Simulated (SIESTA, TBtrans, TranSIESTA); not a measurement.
# Green-function transport: B chain with one Li atom in line (relaxed at zero bias, lead layers held)

Aim: how much does the transmission of B chain with one Li atom in line (relaxed at zero bias, lead layers held) hang on the level of theory, and what does each level cost? The current runs along the third cell vector; the first and last atoms are layers of the leads.

Method: PBE, numerical atomic orbitals (DZP), PseudoDojo norm-conserving files converted to PSML; other levels are named step by step, in the first sound run; inputs show where later runs differ, in SIESTA 5.4.2, TranSIESTA 5.4.2 and TBtrans 5.4.2.

## (1) Set-up

The cell holds 15 atoms: 14 B and 1 Li. Its edges and angles: a = 9.000 Å, b = 9.000 Å, c = 24.459 Å, α = 90.0°, β = 90.0°, γ = 90.0°. Regions: left electrode layer, 5 atoms (5 B); scattering region, 5 atoms (4 B and 1 Li); right electrode layer, 5 atoms (5 B). Vacuum lies along a and b. The structure's axis is c.

## (2) Relaxation with the leads held

Contact distances set the coupling to the leads, so they are relaxed before any transport step; the lead layers are held so that they stay copies of the electrode cell.

RELAX.fdf reads:

```
SystemLabel RELAX
NumberOfAtoms 15
NumberOfSpecies 2
%block ChemicalSpeciesLabel
  1 5 B
  2 3 Li
%endblock ChemicalSpeciesLabel
LatticeConstant 1.0 Ang
%block LatticeVectors
  9.000000 0.000000 0.000000
  0.000000 9.000000 0.000000
  0.000000 0.000000 24.459200
%endblock LatticeVectors
AtomicCoordinatesFormat Ang
%block AtomicCoordinatesAndAtomicSpecies
  4.500000 4.500000 0.775000 1
  4.500000 4.500000 2.325000 1
  4.500000 4.500000 3.875000 1
  4.500000 4.500000 5.425000 1
  4.500000 4.500000 6.975000 1
  4.500000 4.500000 8.525000 1
  4.500000 4.500000 10.075000 1
  4.500000 4.500000 12.229600 2
  4.500000 4.500000 14.384200 1
  4.500000 4.500000 15.934200 1
  4.500000 4.500000 17.484200 1
  4.500000 4.500000 19.034200 1
  4.500000 4.500000 20.584200 1
  4.500000 4.500000 22.134200 1
  4.500000 4.500000 23.684200 1
%endblock AtomicCoordinatesAndAtomicSpecies
XC.Functional GGA
XC.Authors PBE
PAO.BasisSize DZP
PAO.EnergyShift 0.01 Ry
PAO.SplitNorm 0.15
Mesh.Cutoff 300 Ry
ElectronicTemperature 800 K
Spin non-polarized
MaxSCFIterations 100
SCF.MustConverge false
SCF.DM.Tolerance 0.0002
SCF.H.Tolerance 0.002 eV
SCF.Mixer.Method Pulay
SCF.Mixer.Weight 0.1
SCF.Mixer.History 10
WriteMullikenPop 1
PAO.Polarization.NonPerturbative true
%block kgrid.MonkhorstPack
  1 0 0 0.0
  0 1 0 0.0
  0 0 4 0.0
%endblock kgrid.MonkhorstPack
MD.TypeOfRun Broyden
MD.Steps 40
MD.MaxForceTol 0.05 eV/Ang
MD.MaxDispl 0.15 Ang
Geometry.Must.Converge false
WriteForces true
WriteMDXmol true
%block Geometry.Constraints
  atom [1 -- 5]
  atom [11 -- 15]
%endblock Geometry.Constraints
```

The run is started by

```console
OMP_NUM_THREADS=1 mpirun -n 2 siesta RELAX.fdf > relax.out
```

What it wrote:

```text
[set-up: chosen lines alone; mixer, timer, moment and ruler lines and repeats of a warning are left out throughout]
                           *  WELCOME TO SIESTA  *
reinit: Reading from file RELAX.fdf
reinit: System Label: RELAX
Semicore shell(s) with  2 electrons included in the valence for Li
%block PAO.Basis                 # Define Basis set
# WARNING: This information might be incomplete!
B                     3                    # Species label, number of l-shells
 n=2   0   2                         # n, l, Nzeta
   5.254      3.670
   1.000      1.000
 n=2   1   2                         # n, l, Nzeta
   6.393      4.475
   1.000      1.000
 n=3   2   1                         # n, l, Nzeta
   6.393
   1.000
Li                    3                    # Species label, number of l-shells
 n=1   0   1                         # n, l, Nzeta
   2.447
   1.000
 n=2   0   2                         # n, l, Nzeta
   8.986      6.783
   1.000      1.000
 n=2   1   1                         # n, l, Nzeta
   8.986
   1.000
%endblock PAO.Basis
siesta: System type = bulk
initatomlists: Number of atoms, orbitals, and projectors:     15   188   120
redata: Spin configuration                          = none
redata: Mesh Cutoff                                 =   300.0000 Ry
redata: Max. number of SCF Iter                     =      100
Total number of electrons:    45.000000
siesta: k-grid: Number of k-points = 3
  [ 1 -- 5 ]
  [ 11 -- 15 ]
                        Begin Broyden opt. move =      0
Attempting to read DM from file... Failed...
InitMesh: MESH = 96 x 96 x 256 = 2359296
InitMesh: Mesh cutoff (required, used) =   300.000   302.759 Ry
[...]
iscf     Eharris(eV)        E_KS(eV)     FreeEng(eV)     dDmax    Ef(eV) dHmax(eV)
   scf:    1    -1294.800508    -1281.995935    -1282.157889  1.918876 -6.749182  5.047327
   scf:    2    -1283.361389    -1282.777587    -1282.946467  0.015691 -6.559945  3.603611
   scf:    3    -1283.655618    -1283.399075    -1283.578267  0.040985 -6.055816  2.674627
   scf:    4    -1283.618835    -1283.666724    -1283.846238  0.021364 -5.820925  2.060166
   scf:    5    -1283.848511    -1283.891266    -1284.098754  0.043379 -5.445210  0.531999
   scf:    6    -1283.914627    -1283.922812    -1284.128022  0.005023 -5.434281  0.338077
   scf:    7    -1283.922417    -1283.923686    -1284.132471  0.002684 -5.441813  0.146476
   scf:    8    -1283.919432    -1283.922243    -1284.133418  0.003304 -5.448947  0.122486
   scf:    9    -1283.917627    -1283.924683    -1284.129888  0.009487 -5.471599  0.251017
   scf:   10    -1283.903477    -1283.918796    -1284.133983  0.004325 -5.467603  0.145138
   scf:   11    -1283.913267    -1283.916215    -1284.132565  0.000562 -5.466636  0.202374
   scf:   12    -1283.927254    -1283.922404    -1284.134858  0.002723 -5.468691  0.048680
   scf:   13    -1283.927037    -1283.924983    -1284.134821  0.001502 -5.470933  0.046409
   scf:   14    -1283.922105    -1283.923631    -1284.134983  0.000618 -5.471128  0.007316
   scf:   15    -1283.923899    -1283.923766    -1284.134984  0.000136 -5.471178  0.001799
SCF Convergence by DM+H criterion
max |DM_out - DM_in|         :     0.0001362757
max |H_out - H_in|      (eV) :     0.0017992576
SCF cycle converged after 15 iterations
[...]
siesta: E_KS(eV) =            -1283.9238
[...]
Max    2.415520    constrained
[...]
Begin Broyden opt. move =      1
[...]
InitMesh: MESH = 96 x 96 x 256 = 2359296
InitMesh: Mesh cutoff (required, used) =   300.000   302.759 Ry
[...]
iscf     Eharris(eV)        E_KS(eV)     FreeEng(eV)     dDmax    Ef(eV) dHmax(eV)
   scf:    1    -1278.564172    -1282.166154    -1282.336659  0.036345 -5.447788  4.105397
   scf:    2     -388.965693     -994.367263     -994.522330  0.390789 -4.933239 50.777992
   scf:    3    -1321.529550    -1283.325910    -1283.502851  0.387992 -5.405161  2.174973
[... further lines left out ...]
   scf:    9    -1284.113011    -1284.113037    -1284.294004  0.000100 -5.433074  0.009086
   scf:   10    -1284.113100    -1284.113069    -1284.294006  0.000030 -5.433100  0.005849
   scf:   11    -1284.113170    -1284.113122    -1284.294005  0.000056 -5.433156  0.003786
   scf:   12    -1284.113083    -1284.113103    -1284.294006  0.000019 -5.433153  0.001297
SCF Convergence by DM+H criterion
max |DM_out - DM_in|         :     0.0000192761
max |H_out - H_in|      (eV) :     0.0012969116
SCF cycle converged after 12 iterations
[...]
siesta: E_KS(eV) =            -1284.1131
[...]
Max    0.329201    constrained
[...]
Begin Broyden opt. move =      3
[...]
InitMesh: MESH = 96 x 96 x 256 = 2359296
InitMesh: Mesh cutoff (required, used) =   300.000   302.759 Ry
[...]
iscf     Eharris(eV)        E_KS(eV)     FreeEng(eV)     dDmax    Ef(eV) dHmax(eV)
   scf:    1    -1282.832305    -1283.721709    -1283.896818  0.012944 -5.429474  1.943774
   scf:    2     -739.056312    -1104.830648    -1105.018557  0.354058 -4.620725 39.675937
   scf:    3    -1292.114490    -1284.123449    -1284.301425  0.353716 -5.419906  0.154000
   scf:    4    -1284.126410    -1284.125813    -1284.303794  0.000818 -5.421478  0.034240
   scf:    5    -1284.125518    -1284.125692    -1284.303988  0.000314 -5.422690  0.021297
   scf:    6    -1284.124710    -1284.125233    -1284.304059  0.000417 -5.424813  0.011140
   scf:    7    -1284.125195    -1284.125215    -1284.304062  0.000050 -5.425053  0.009998
   scf:    8    -1284.125206    -1284.125214    -1284.304064  0.000125 -5.425572  0.006839
   scf:    9    -1284.124967    -1284.125097    -1284.304063  0.000151 -5.426383  0.004956
   scf:   10    -1284.125086    -1284.125093    -1284.304067  0.000039 -5.426480  0.003662
   scf:   11    -1284.125192    -1284.125142    -1284.304068  0.000032 -5.426374  0.001352
SCF Convergence by DM+H criterion
max |DM_out - DM_in|         :     0.0000323075
max |H_out - H_in|      (eV) :     0.0013520837
SCF cycle converged after 11 iterations
[...]
siesta: E_KS(eV) =            -1284.1251
[...]
Max    0.136345    constrained
[...]
Begin Broyden opt. move =      4
[...]
InitMesh: MESH = 96 x 96 x 256 = 2359296
InitMesh: Mesh cutoff (required, used) =   300.000   302.759 Ry
[...]
iscf     Eharris(eV)        E_KS(eV)     FreeEng(eV)     dDmax    Ef(eV) dHmax(eV)
   scf:    1    -1284.007752    -1284.090534    -1284.267248  0.004175 -5.425358  0.564730
   scf:    2    -1226.028779    -1264.978573    -1265.276509  0.068574 -5.280015 12.707740
   scf:    3    -1285.032154    -1284.127047    -1284.304686  0.068390 -5.422223  0.015654
   scf:    4    -1284.127035    -1284.127044    -1284.304704  0.000056 -5.422311  0.008424
   scf:    5    -1284.126989    -1284.127018    -1284.304709  0.000050 -5.422405  0.007247
   scf:    6    -1284.126995    -1284.127007    -1284.304711  0.000027 -5.422451  0.007339
   scf:    7    -1284.126930    -1284.126969    -1284.304712  0.000072 -5.422613  0.006111
   scf:    8    -1284.126988    -1284.126979    -1284.304713  0.000026 -5.422629  0.003982
   scf:    9    -1284.127004    -1284.126992    -1284.304713  0.000042 -5.422661  0.000891
SCF Convergence by DM+H criterion
max |DM_out - DM_in|         :     0.0000422842
max |H_out - H_in|      (eV) :     0.0008908058
SCF cycle converged after 9 iterations
[...]
siesta: E_KS(eV) =            -1284.1270
[...]
Max    0.008455    constrained
[...]
outcoor: Relaxed atomic coordinates (Ang):
[...]
siesta: Final energy (eV):
siesta:  Band Struct. =    -491.570919
siesta:       Kinetic =     813.342694
siesta:       Hartree =    1278.735213
siesta:         Edftu =       0.000000
siesta:       Eso     =       0.000000
siesta:    Ext. field =       0.000000
siesta:         Exch. =    -428.874416
siesta:         Corr. =     -44.075719
siesta:     Bulk bias =       0.000000
siesta:   Exch.-corr. =    -472.950135
siesta:  Ion-electron =   -3305.511412
siesta:       Ion-ion =     402.256648
siesta:       Ekinion =       0.000000
siesta: D3 dispersion =       0.000000
siesta:         Total =   -1284.126992
siesta:         Fermi =      -5.422661
siesta: Atomic forces (eV/Ang):
siesta:      1   -0.000000    0.000000   -0.018764
siesta:      2   -0.000000    0.000000   -0.146163
siesta:      3    0.000000    0.000000   -0.117314
siesta:      4   -0.000000    0.000000    0.380006
siesta:      5   -0.000000    0.000000   -0.063689
siesta:      6    0.000000   -0.000000   -0.008340
siesta:      7   -0.000000   -0.000000    0.001195
siesta:      8    0.000000    0.000000   -0.000008
siesta:      9    0.000000   -0.000000   -0.001041
siesta:     10   -0.000000   -0.000000    0.008455
siesta:     11   -0.000000    0.000000    0.063590
siesta:     12    0.000000   -0.000000   -0.380131
siesta:     13   -0.000000   -0.000000    0.117260
siesta:     14    0.000000   -0.000000    0.146165
siesta:     15    0.000000    0.000000    0.018779
siesta: ----------------------------------------
siesta:    Tot    0.000000    0.000000   -0.000001
[...]
WARNING: BASIS_ENTHALPY and BASIS_HARRIS_ENTHALPY files are deprecated. They will be removed in future releases.
[...]
Mulliken Atomic Populations:
Atom #   charge [q] valence [e]  Species
     1    -0.006384    3.006384  B
     2     0.002130    2.997870  B
     3     0.015099    2.984901  B
     4    -0.003538    3.003538  B
     5    -0.088512    3.088512  B
     6     0.093373    2.906627  B
     7     0.012562    2.987438  B
     8    -0.049484    3.049484  Li
     9     0.012575    2.987425  B
    10     0.093391    2.906609  B
    11    -0.088504    3.088504  B
    12    -0.003545    3.003545  B
    13     0.015091    2.984909  B
    14     0.002130    2.997870  B
    15    -0.006383    3.006383  B
--------------------
 Total     0.000000
[...]
Job completed
Job completed
```

Elapsed: 1.7 min, on 2 MPI ranks of Arm Neoverse V1, shared host; peak memory 0.73 GiB.

Step by step:

```tsv
step	energy less that of the first step (eV)
1	0.0000
2	-0.1262
3	-0.1893
4	-0.2013
```

The atoms that moved most (Å):

```tsv
atom	dx	dy	dz	length
B7	0.000	0.000	0.064	0.064
B9	0.000	0.000	-0.064	0.064
B10	0.000	0.000	0.008	0.008
B6	0.000	0.000	-0.008	0.008
```

Final coordinates:

```xyz
15
Lattice="9.0000 0.0000 0.0000 0.0000 9.0000 0.0000 0.0000 0.0000 24.4592" Properties=species:S:1:pos:R:3
B     4.5000    4.5000    0.7750
B     4.5000    4.5000    2.3250
B     4.5000    4.5000    3.8750
B     4.5000    4.5000    5.4250
B     4.5000    4.5000    6.9750
B     4.5000    4.5000    8.5170
B     4.5000    4.5000   10.1393
Li    4.5000    4.5000   12.2296
B     4.5000    4.5000   14.3199
B     4.5000    4.5000   15.9422
B     4.5000    4.5000   17.4842
B     4.5000    4.5000   19.0342
B     4.5000    4.5000   20.5842
B     4.5000    4.5000   22.1342
B     4.5000    4.5000   23.6842
```

Numbers from this step:

```
free energy                            : -1284.3047 eV
Fermi energy                           : -5.423 eV
orbitals                               : 188
largest force component on a free atom : 0.008455 eV/Å
geometry steps                         : 5
```

The path lists 4 of the run's 5 geometries; the energy of the last one is missing from the table. From the first geometry to the last the energy changes by -0.203 eV.

## (3) The electrode

This step: PBE, numerical atomic orbitals (DZP), PseudoDojo norm-conserving files converted to PSML; periodic bulk run (SIESTA 5.4.2).

System of this step: principal layer of the lead. The cell holds 5 atoms: 5 B. Its edges and angles: a = 9.000 Å, b = 9.000 Å, c = 7.750 Å, α = 90.0°, β = 90.0°, γ = 90.0°. Vacuum lies along a and b. The structure's axis is c.

The half-infinite leads enter through self-energies, which come from the Hamiltonian of one bulk principal layer. This run also gives the lead's Fermi level, to which the junction is matched.

ELEC.fdf reads:

```
SystemLabel ELEC
NumberOfAtoms 5
NumberOfSpecies 2
%block ChemicalSpeciesLabel
  1 5 B
  2 3 Li
%endblock ChemicalSpeciesLabel
LatticeConstant 1.0 Ang
%block LatticeVectors
  9.000000 0.000000 0.000000
  0.000000 9.000000 0.000000
  0.000000 0.000000 7.750000
%endblock LatticeVectors
AtomicCoordinatesFormat Ang
%block AtomicCoordinatesAndAtomicSpecies
  4.500000 4.500000 0.775000 1
  4.500000 4.500000 2.325000 1
  4.500000 4.500000 3.875000 1
  4.500000 4.500000 5.425000 1
  4.500000 4.500000 6.975000 1
%endblock AtomicCoordinatesAndAtomicSpecies
XC.Functional GGA
XC.Authors PBE
PAO.BasisSize DZP
PAO.EnergyShift 0.01 Ry
PAO.SplitNorm 0.15
Mesh.Cutoff 300 Ry
ElectronicTemperature 300 K
Spin non-polarized
MaxSCFIterations 200
SCF.MustConverge true
SCF.DM.Tolerance 0.0001
SCF.H.Tolerance 0.001 eV
SCF.Mixer.Method Pulay
SCF.Mixer.Weight 0.1
SCF.Mixer.History 10
WriteMullikenPop 1
PAO.Polarization.NonPerturbative true
%block kgrid.MonkhorstPack
  1 0 0 0.0
  0 1 0 0.0
  0 0 40 0.0
%endblock kgrid.MonkhorstPack
Diag.ParallelOverK true
TS.HS.Save true
```

The run is started by

```console
OMP_NUM_THREADS=1 mpirun -n 2 siesta ELEC.fdf > dzp.lead.out
```

What it wrote:

```text
[set-up: chosen lines alone; mixer, timer, moment and ruler lines and repeats of a warning are left out throughout]
                           *  WELCOME TO SIESTA  *
reinit: Reading from file ELEC.fdf
reinit: System Label: ELEC
Semicore shell(s) with  2 electrons included in the valence for Li
%block PAO.Basis                 # Define Basis set
# WARNING: This information might be incomplete!
B                     3                    # Species label, number of l-shells
 n=2   0   2                         # n, l, Nzeta
   5.254      3.670
   1.000      1.000
 n=2   1   2                         # n, l, Nzeta
   6.393      4.475
   1.000      1.000
 n=3   2   1                         # n, l, Nzeta
   6.393
   1.000
Li                    3                    # Species label, number of l-shells
 n=1   0   1                         # n, l, Nzeta
   2.447
   1.000
 n=2   0   2                         # n, l, Nzeta
   8.986      6.783
   1.000      1.000
 n=2   1   1                         # n, l, Nzeta
   8.986
   1.000
%endblock PAO.Basis
siesta: System type = chain
initatomlists: Number of atoms, orbitals, and projectors:      5    65    40
redata: Spin configuration                          = none
redata: Mesh Cutoff                                 =   300.0000 Ry
redata: Max. number of SCF Iter                     =      200
Total number of electrons:    15.000000
siesta: k-grid: Number of k-points = 21
Attempting to read DM from file... Failed...
InitMesh: MESH = 96 x 96 x 90 = 829440
InitMesh: Mesh cutoff (required, used) =   300.000   314.456 Ry
[...]
iscf     Eharris(eV)        E_KS(eV)     FreeEng(eV)     dDmax    Ef(eV) dHmax(eV)
   scf:    1     -395.234134     -389.603983     -389.609871  1.918102 -6.806724  3.342290
   scf:    2     -389.840865     -389.723652     -389.729537  0.009603 -6.606826  2.863585
   scf:    3     -390.340826     -390.082159     -390.088025  0.053215 -5.456385  0.090972
   scf:    4     -390.082066     -390.082244     -390.088109  0.002463 -5.373079  0.205619
   scf:    5     -390.082865     -390.082582     -390.088446  0.003170 -5.551197  0.003930
mix: Pulay -- inversion failed, > SVD [rank/size] 2 / 4
   scf:    6     -390.082583     -390.082582     -390.088447  0.000061 -5.549199  0.000225
SCF Convergence by DM+H criterion
max |DM_out - DM_in|         :     0.0000605834
max |H_out - H_in|      (eV) :     0.0002253482
SCF cycle converged after 6 iterations
[...]
siesta: E_KS(eV) =             -390.0826
[...]
Max    0.000000    constrained
[...]
siesta: Final energy (eV):
siesta:  Band Struct. =    -142.818677
siesta:       Kinetic =     242.305221
siesta:       Hartree =     425.574813
siesta:         Edftu =       0.000000
siesta:       Eso     =       0.000000
siesta:    Ext. field =       0.000000
siesta:         Exch. =    -138.431810
siesta:         Corr. =     -15.185112
siesta:     Bulk bias =       0.000000
siesta:   Exch.-corr. =    -153.616922
siesta:  Ion-electron =   -1057.017449
siesta:       Ion-ion =     152.671755
siesta:       Ekinion =       0.000000
siesta: D3 dispersion =       0.000000
siesta:         Total =    -390.082582
siesta:         Fermi =      -5.549199
[...]
WARNING: BASIS_ENTHALPY and BASIS_HARRIS_ENTHALPY files are deprecated. They will be removed in future releases.
[...]
Mulliken Atomic Populations:
Atom #   charge [q] valence [e]  Species
     1     0.000000    3.000000  B
     2    -0.000000    3.000000  B
     3    -0.000000    3.000000  B
     4     0.000000    3.000000  B
     5    -0.000000    3.000000  B
--------------------
 Total    -0.000000
[...]
Job completed
Job completed
```

It took 5.1 s on 2 MPI ranks; peak memory 0.45 GiB.

This step gave:

| Quantity | Value |
| --- | --- |
| free energy | -390.0884 eV |
| Fermi energy | -5.549 eV |
| orbitals | 65 |
| largest coupling past the next principal layer | 0 eV |

SIESTA lists orbital radii in bohr. The longest on the lead's atoms, 6.39 bohr, is 3.38 Å, so two such orbitals overlap up to 6.77 Å; the nearest atoms of layers two apart are 9.30 Å apart. The projectors of the pseudopotentials let the Hamiltonian reach a little farther than the overlap.

The open system couples each principal layer to its neighbours alone. The stored Hamiltonian has no element past the next layer.

(Continued in part 2 of 4.)

[Logs are printed without paths, hosts, clocks, repeated set-up lines and the standing remarks that a program may print on its own settings, such as how far it seeks lower states.]

[Hosts, paths, dates, database ids (printed as entryN), source tags and the programs' standing remarks are cut or masked in the printed files.]

[The hand estimate by Mott's formula is printed only where it lies within 25 % of the full integral.]
